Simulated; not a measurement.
Records of electronic-structure calculations.

## LuPOs: relaxing a made-up structure

It takes space group P6_3/mmc (No. 194, hexagonal). Conventional cell: a = 3.925 Å, b = 3.925 Å, c = 8.034 Å, α = 90.00°, β = 90.00°, γ = 120.00°. Nearest to Os lie 3 P at 2.27 Å and 6 Lu at 3.03 Å. Lu has 6 P at 3.03 Å and 6 Os at 3.03 Å nearest. Nearest to P lie 3 Os at 2.27 Å and 6 Lu at 3.03 Å. Farther neighbours are not listed.

```xyz
6
Lattice="3.9247 0.0000 0.0000 -1.9624 3.3989 0.0000 0.0000 0.0000 8.0340" Properties=species:S:1:pos:R:3 pbc="T T T"
Os    0.0000    2.2659    2.1215
Os    1.9624    1.1330    6.1385
Lu    0.0000    0.0000    8.1470
Lu    0.0000    0.0000    4.1300
P     1.9624    1.1330    2.1215
P     0.0000    2.2659    6.1385
```

| Quantity | Value |
| --- | --- |
| method | DFT, PBEsol, plane-wave PAW, files of the set soft_1, scalar-relativistic, no spin, cell and ions relaxed at zero pressure; PAW set soft_1 (and 1 further level or step) |
| program | unnamed code |
| settings of one run | cutoff 420 eV, 7×7×4 k-mesh, Fermi-Dirac occupations, smearing width 0.05 eV, PAW set soft 1 |
| cost | 2 runs, 1.7 min in all on 4 threads of Arm Neoverse V1, shared host (the runs of this entry) |
| notes | Bands cross the Fermi level, so it is a metal or semimetal at this level. Spin-orbit coupling is left out, which can matter for elements this heavy. The runs have no spin, and magnetism wasn’t tested. |
| space group, relaxed | P6_3/mmc |
| conventional cell | a = 3.925, b = 3.925, c = 8.034 Å; α = 90.0°, β = 90.0°, γ = 120.0° |
| volume per atom | 17.86 Å³ (guess 18.62) |

LuPOs relaxes to P6_3/mmc with a = 3.925, b = 3.925 and c = 8.034 Å. The guessed volume was 4 % too large.

[Logs are printed without paths, hosts, clocks, repeated set-up lines and the standing remarks that a program may print on its own settings, such as how far it seeks lower states.]

[Hosts, paths, dates, database ids (printed as entryN), source tags and the programs' standing remarks are cut or masked in the printed files.]
